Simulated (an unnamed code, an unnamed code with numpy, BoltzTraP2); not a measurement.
# Band extrema and thermoelectric coefficients of LiTlBr2 (invented, CuAu-ordered zincblende type), part 3 of 4

How do electrons and holes move in LiTlBr2 (invented, CuAu-ordered zincblende type)? Find the band edges, their curvature and the transport coefficients against doping.

unnamed code; DFT PBEsol, scalar-relativistic, plane waves, PAW.

So far, gap on the ground-state mesh (eV): step 2 (a first look on a coarse mesh) 1.96; step 3 (rough relaxation) 2.79; step 4 (relaxing the structure) 2.86; step 5 (tight relaxation) 2.87. The relaxed cell has a = 4.404, c = 7.091 Å (conventional setting).

## 7. Effective masses

Central differences along 13 directions give the curvature at each extremum. Two step lengths are used, which the caption names.

Input file input.yaml:

```yaml
crystal:
  lattice:
    - [4.4036600177, 0.0, 0.0]
    - [0.0, 4.4036600177, 0.0]
    - [0.0, 0.0, 7.091000966]
  atoms:
    - { symbol: Li, position: [0.0, 0.0, 0.0] }
    - { symbol: Tl, position: [0.5, 0.5, 0.5] }
    - { symbol: Br, position: [0.0, 0.5, 0.1844585822] }
    - { symbol: Br, position: [0.5, 0.0, 0.8155414178] }
kpoints:
  mp_grid: { grid: [6, 6, 4] }
hamiltonian:
  xc: pbesol
scf:
  occupations: { method: gaussian, width: 0.01 }
  n_extra_bands: 10
output:
  eigenvalues: true
  eigenstates:
    kpoints:
      - [-0.5, -0.5, 0.0]
      - [-0.494393086, -0.5, 0.0]
      - [-0.5, -0.494393086, 0.0]
      - [-0.5, -0.5, 0.009028543]
      - [-0.496035313, -0.496035313, 0.0]
      - [-0.496035313, -0.503964687, 0.0]
      - [-0.496035313, -0.5, 0.006384144]
      - [-0.496035313, -0.5, -0.006384144]
      [... 257 more points cut here ...]
checkpoint:
  read: start.run
  write: ck
  compress: false
  write_wavefunctions: false
  write_every: 100000
```

Run with:

```
$ dft run input.yaml --threads 2 --pin off --max-ram 5120MiB --backend cpu --events-out ev --progress --plain --runs-dir out
```

Numbers of over 12 decimals in the logs are rounded to 6 here.

Log:

```text
[...]
Crystal: 4 atoms, lattice volume = 137.510 Å³
Basis set: ecut = 420 eV, 2695 PW (Γ)
Bands: 25, of which v1, the nominal top of the filled ones, is band 15 counted from 1 (14 counted from 0)
Symmetry: 8 space group operations
[...]
k-points: 30 of 144 (time reversal used)
[...]
SCF iter   3: F=-16975.888136 eV  HF=-16975.888136 eV  |F-HF|=5.12e-9  |Δ(HF+E_count)|=   6.84e-9  Δρ=7.16e-7  dr2=7.44e-10  ethr=8.17e-12  ⟨swp⟩=1.0  Hψ=1852  notcnv=0
SCF 1 converged in 3 iterations: F = -16975.888136 eV  dr2 = 7.44e-10
[...]
SCF converged after 3 iterations
Free energy (F): -16975.888136 eV
[...]
Internal energy: -16975.888136 eV  (E = F + TS)
E sigma→0 (E₀):  -16975.888136 eV
Fermi energy:    3.201459 eV
[...]
--- Band table (eV; the first three rows and the last of 30) ---
  k-point 0: bands = [... 11 lower, 0.1928, 0.7196, 0.7590, 0.7590, 5.7075, 6.9412, 6.9412, 6.9942, ... 6 higher]
  k-point 1: bands = [... 11 lower, -0.0302, 0.6853, 0.6853, 1.2772, 5.3624, 6.8877, 7.0474, 7.0474, ... 6 higher]
  k-point 2: bands = [... 11 lower, 0.0363, 0.5989, 0.5989, 1.6881, 4.9597, 6.8978, 7.1618, 7.1618, ... 6 higher]
  k-point 29: bands = [... 11 lower, -0.2531, -0.2531, -0.1989, 1.7680, 5.3136, 5.3136, 7.4035, 7.8776, ... 6 higher]
```

Elapsed: 25 s, on 2 threads of Intel Xeon Platinum 8259CL at 2.50GHz (Skylake/Cascade Lake), shared host; peak memory 0.73 GiB.

This step gave:

* gap: 2.867 eV
* least direct gap at the extrema: 3.088 eV

Principal masses from central differences at 0.008 and 0.03 1/Å; none where several bands meet, where no mass tensor could be fitted or where the gap at the point is too small for a parabola. Band extrema:

```
      band  point    k1    k2    k3  valleys in the zone  degeneracy  E - E_VBM (eV)  direct gap there (eV)  m1 (m_e)  m2 (m_e)  m3 (m_e)  DOS mass of one valley (m_e)  conductivity mass (m_e)  non-parabolicity (1/eV)
conduction      M  -0.5  -0.5     0                    1           2           2.867                  3.647         -         -         -                             -                        -                        -
conduction      R     0  -0.5  -0.5                    2           1           2.883                  3.894     0.569      1.27      1.56                          1.04                    0.943                        -
conduction      Z     0     0  -0.5                    1           1           3.192                  3.272     0.354     0.382     0.382                         0.373                    0.373                        -
   valence      A  -0.5  -0.5  -0.5                    1           1               0                  3.546     0.482      1.42      1.42                         0.991                    0.861                        -
   valence      X     0  -0.5     0                    2           1         -0.0154                  3.088     0.424      1.98      2.04                           1.2                    0.895                        -
```

Cartesian directions of the cell. Directional masses, by row:

```
      band  point  branch from the edge  offset from the edge (eV)  m along 100 (m_e)  m along 010 (m_e)  m along 001 (m_e)  m along 110 (m_e)  m along 101 (m_e)  m along 011 (m_e)  m along 111 (m_e)
conduction      M                     1                          0               4.71               4.71              0.568               1.54               1.02               1.02              0.983
conduction      M                     2                          0              0.455              0.455              0.568              0.568              0.505              0.505              0.568
conduction      R                     1                          0               1.27              0.569               1.56              0.786               1.41              0.835              0.943
conduction      Z                     1                          0              0.382              0.382              0.354              0.382              0.368              0.368              0.373
   valence      A                     1                          0               1.42               1.42               0.48               1.42              0.721              0.721              0.863
   valence      X                     1                          0               2.03               1.97              0.423               2.01              0.704              0.699              0.897
```

Band alignment, in eV, zero at the valence-band maximum:

```
              energy (eV)
conduction M         2.87
conduction M         2.87
conduction R         2.88
conduction Z         3.19
   valence A         0.00
   valence X        -0.01
```

The refined gap is 2.867 eV, within a few meV of the value on the ground-state mesh. Spin–orbit coupling is left out, and with these heavy atoms it can move the edges and change the masses.

## 8. Boltzmann transport at constant relaxation time

The bands are interpolated by star functions and summed on a fine mesh. With rigid bands and one relaxation time τ, the Seebeck coefficient is free of τ and the conductivities scale with it.

This step: DFT PBEsol, scalar-relativistic, plane waves, PAW (unnamed code with numpy post-processing).

This step gave:

```
hole density-of-states mass at 300 K     : 1.95 m_e, all valleys
electron density-of-states mass at 300 K : 2.57 m_e, all valleys; rough where light
gap used                                 : 2.867 eV
```

Rigid bands, constant relaxation time; rows that the mesh does not resolve are left out; y agrees with x. Transport, by row, the first 40 of 48 rows:

```
T (K)  doping (cm^-3, + holes)  mu - E_VBM (eV)  S x (uV/K)  S z (uV/K)  sigma/tau x (1/(Ω m s))  sigma/tau z (1/(Ω m s))  kappa_e/tau x (W/(m K s))  kappa_e/tau z (W/(m K s))  S² sigma/tau x (W/(m K² s))  S² sigma/tau z (W/(m K² s))  R_H, B along z (cm³/C)  Lorenz number (1e-8 V²/K²)  conductivity mass (m_e)  minority/majority carriers  mean S with tau ~ 1/DOS (uV/K)
  300                 -1.00e21            2.976      -104.3       -76.2                  2.39e19                  2.25e19                    1.56e14                    1.31e14                      2.60e11                      1.31e11                  -0.005                         2.1                      1.2                    6.80e-52                           -44.3
  300                 -3.00e20            2.913      -174.2      -146.7                  7.48e18                  8.54e18                    4.75e13                    4.64e13                      2.27e11                      1.84e11                  -0.018                        2.01                     1.08                    2.60e-50                          -103.2
  300                 -1.00e20            2.873      -255.9      -226.2                  2.50e18                  3.11e18                    1.55e13                    1.63e13                      1.64e11                      1.59e11                 -0.0557                        1.95                     1.04                    3.70e-49                          -177.3
  300                 -3.00e19            2.837      -354.6      -323.1                  7.45e17                  9.69e17                    4.59e12                    4.99e12                      9.37e10                      1.01e11                  -0.189                        1.92                     1.03                    5.00e-48                            -271
  300                 -1.00e19            2.807      -447.8      -415.6                  2.48e17                  3.27e17                    1.52e12                    1.67e12                      4.97e10                      5.64e10                   -0.57                        1.91                     1.03                    4.70e-47                          -362.4
  300                 -3.00e18            2.776        -551      -518.6                  7.43e16                  9.84e16                    4.56e11                    5.03e11                      2.25e10                      2.65e10                    -1.9                        1.91                     1.03                    5.30e-46                          -464.9
  300                 -1.00e18            2.747      -645.5        -613                  2.48e16                  3.28e16                    1.52e11                    1.68e11                      1.03e10                      1.23e10                   -5.71                        1.91                     1.03                    4.80e-45                          -559.2
  300                 -1.00e17            2.688      -843.9      -811.3                  2.47e15                  3.29e15                    1.52e10                    1.68e10                       1.76e9                       2.16e9                   -57.1                        1.91                     1.03                    4.90e-43                          -757.5
  300                  1.00e17           0.1688         809       812.4                  1.46e15                  5.51e15                     8.99e9                    3.23e10                       9.55e8                       3.64e9                    61.8                        1.99                        1                    4.90e-43                           725.6
  300                  1.00e18           0.1092       610.8       614.1                  1.46e16                  5.51e16                    8.99e10                    3.23e11                       5.44e9                      2.08e10                    6.18                        1.99                        1                    4.80e-45                           527.5
  300                  3.00e18           0.0806       516.4       519.7                  4.37e16                  1.65e17                    2.69e11                    9.70e11                      1.17e10                      4.46e10                    2.06                        1.99                        1                    5.30e-46                           433.6
  300                  1.00e19           0.0489       413.8       416.8                  1.45e17                  5.50e17                    8.97e11                    3.23e12                      2.49e10                      9.56e10                   0.617                        1.99                     1.01                    4.70e-47                           332.1
  300                  3.00e19           0.0187       322.2       324.6                  4.32e17                  1.64e18                    2.68e12                    9.67e12                      4.49e10                      1.73e11                   0.205                           2                     1.01                    4.90e-48                           243.4
  300                  1.00e20          -0.0181       227.7       228.6                  1.41e18                  5.40e18                    8.87e12                    3.21e13                      7.30e10                      2.82e11                  0.0606                        2.02                     1.03                    3.50e-49                           155.1
  300                  3.00e20          -0.0606       153.3       151.5                  4.02e18                  1.55e19                    2.63e13                    9.44e13                      9.44e10                      3.56e11                  0.0194                        2.08                     1.08                    2.30e-50                            86.2
  300                  1.00e21          -0.1273        94.2        85.6                  1.19e19                  4.50e19                    8.19e13                    2.80e14                      1.05e11                      3.30e11                 0.00477                        2.15                     1.23                    5.20e-52                            29.1
  600                 -1.00e21             2.95      -167.7        -132                  2.25e19                  1.84e19                    2.40e14                    1.71e14                      6.32e11                      3.21e11                -0.00471                        1.71                     1.33                    5.00e-26                          -120.6
  600                 -3.00e20            2.866      -260.3      -222.7                  6.97e18                  6.48e18                    7.39e13                    5.58e13                      4.72e11                      3.21e11                 -0.0166                        1.66                     1.24                    8.50e-25                          -193.5
  600                 -1.00e20            2.802        -351      -312.6                  2.34e18                  2.28e18                    2.48e13                    1.91e13                      2.89e11                      2.22e11                 -0.0506                        1.65                     1.21                    8.70e-24                          -278.3
  600                 -3.00e19            2.737      -453.2      -414.5                  7.05e17                  6.96e17                    7.46e12                    5.81e12                      1.45e11                      1.20e11                   -0.17                        1.64                      1.2                    1.00e-22                          -378.3
  600                 -1.00e19            2.679      -547.4      -508.6                  2.35e17                  2.34e17                    2.49e12                    1.94e12                      7.05e10                      6.04e10                   -0.51                        1.64                      1.2                    9.30e-22                          -471.9
  600                 -3.00e18            2.617        -651      -612.2                  7.06e16                  7.02e16                    7.47e11                    5.83e11                      2.99e10                      2.63e10                    -1.7                        1.64                      1.2                    1.00e-20                          -575.3
  600                 -1.00e18             2.56      -745.7      -706.8                  2.35e16                  2.34e16                    2.49e11                    1.95e11                      1.31e10                      1.17e10                   -5.11                        1.64                      1.2                    9.40e-20                          -669.8
  600                 -1.00e17            2.441      -944.1      -905.2                  2.35e15                  2.34e15                    2.49e10                    1.95e10                       2.10e9                       1.92e9                   -51.1                        1.64                      1.2                    9.40e-18                          -868.2
  600                  1.00e17           0.4139       928.8       915.6                  1.18e15                  4.33e15                    1.30e10                    3.87e10                       1.02e9                       3.63e9                    48.4                        1.61                     1.26                    9.40e-18                           837.4
  600                  1.00e18           0.2948       730.4       717.2                  1.18e16                  4.32e16                    1.30e11                    3.87e11                       6.31e9                      2.22e10                    4.84                        1.61                     1.26                    9.40e-20                             639
  600                  3.00e18           0.2379       635.8       622.6                  3.55e16                  1.30e17                    3.91e11                    1.16e12                      1.43e10                      5.03e10                    1.61                        1.61                     1.26                    1.00e-20                           544.5
  600                  1.00e19           0.1754       532.4       519.1                  1.18e17                  4.32e17                    1.30e12                    3.86e12                      3.35e10                      1.16e11                   0.482                        1.61                     1.27                    9.30e-22                           441.2
  600                  3.00e19           0.1178       438.6         425                  3.53e17                  1.29e18                    3.89e12                    1.15e13                      6.79e10                      2.33e11                    0.16                        1.61                     1.27                    1.00e-22                           347.6
  600                  1.00e20           0.0529       337.7       323.4                  1.16e18                  4.24e18                    1.28e13                    3.78e13                      1.33e11                      4.43e11                  0.0467                        1.61                     1.29                    8.70e-24                           247.7
  600                  3.00e20           -0.011       250.2       234.2                  3.38e18                  1.22e19                    3.71e13                    1.09e14                      2.12e11                      6.70e11                  0.0144                        1.61                     1.34                    8.40e-25                           162.1
  600                  1.00e21          -0.0937       165.3       144.8                  1.03e19                  3.58e19                    1.11e14                    3.17e14                      2.82e11                      7.50e11                 0.00307                        1.59                      1.5                    5.10e-26                            81.7
  900                 -1.00e21            2.914      -204.4        -167                  2.16e19                  1.57e19                    3.10e14                    1.85e14                      9.02e11                      4.38e11                -0.00447                        1.52                     1.44                    3.50e-17                          -175.7
  900                 -3.00e20            2.802      -303.9      -264.8                  6.62e18                  5.25e18                    9.31e13                    5.82e13                      6.11e11                      3.68e11                 -0.0155                        1.47                     1.37                    4.90e-16                          -260.1
  900                 -1.00e20            2.711      -397.1      -357.5                  2.22e18                  1.81e18                    3.11e13                    1.97e13                      3.50e11                      2.31e11                  -0.047                        1.45                     1.35                    4.80e-15                          -348.6
  900                 -3.00e19            2.616      -500.3      -460.5                  6.68e17                  5.50e17                    9.33e12                    5.94e12                      1.67e11                      1.17e11                  -0.157                        1.45                     1.34                    5.40e-14                          -450.1
  900                 -1.00e19             2.53      -594.8        -555                  2.23e17                  1.84e17                    3.11e12                    1.98e12                      7.88e10                      5.66e10                  -0.473                        1.45                     1.34                    4.90e-13                          -544.1
  900                 -3.00e18            2.436      -698.5      -658.7                  6.69e16                  5.52e16                    9.33e11                    5.96e11                      3.26e10                      2.40e10                   -1.58                        1.45                     1.34                    5.50e-12                          -647.6
  900                 -1.00e18            2.351      -793.1      -753.3                  2.23e16                  1.84e16                    3.11e11                    1.99e11                      1.40e10                      1.05e10                   -4.73                        1.45                     1.34                    4.90e-11                          -742.2
  900                 -1.00e17            2.172      -991.5      -951.7                  2.23e15                  1.84e15                    3.11e10                    1.99e10                       2.19e9                       1.67e9                   -47.3                        1.45                     1.34                     4.90e-9                          -940.6
```

(Continued in part 4 of 4.)

[Launcher and loader lines and one remark on files are left out of these logs.]

[Logs are printed without paths, hosts, clocks, repeated set-up lines and the standing remarks that a program may print on its own settings, such as how far it seeks lower states.]

[Hosts, paths, dates, database ids (printed as entryN), source tags and the programs' standing remarks are cut or masked in the printed files.]
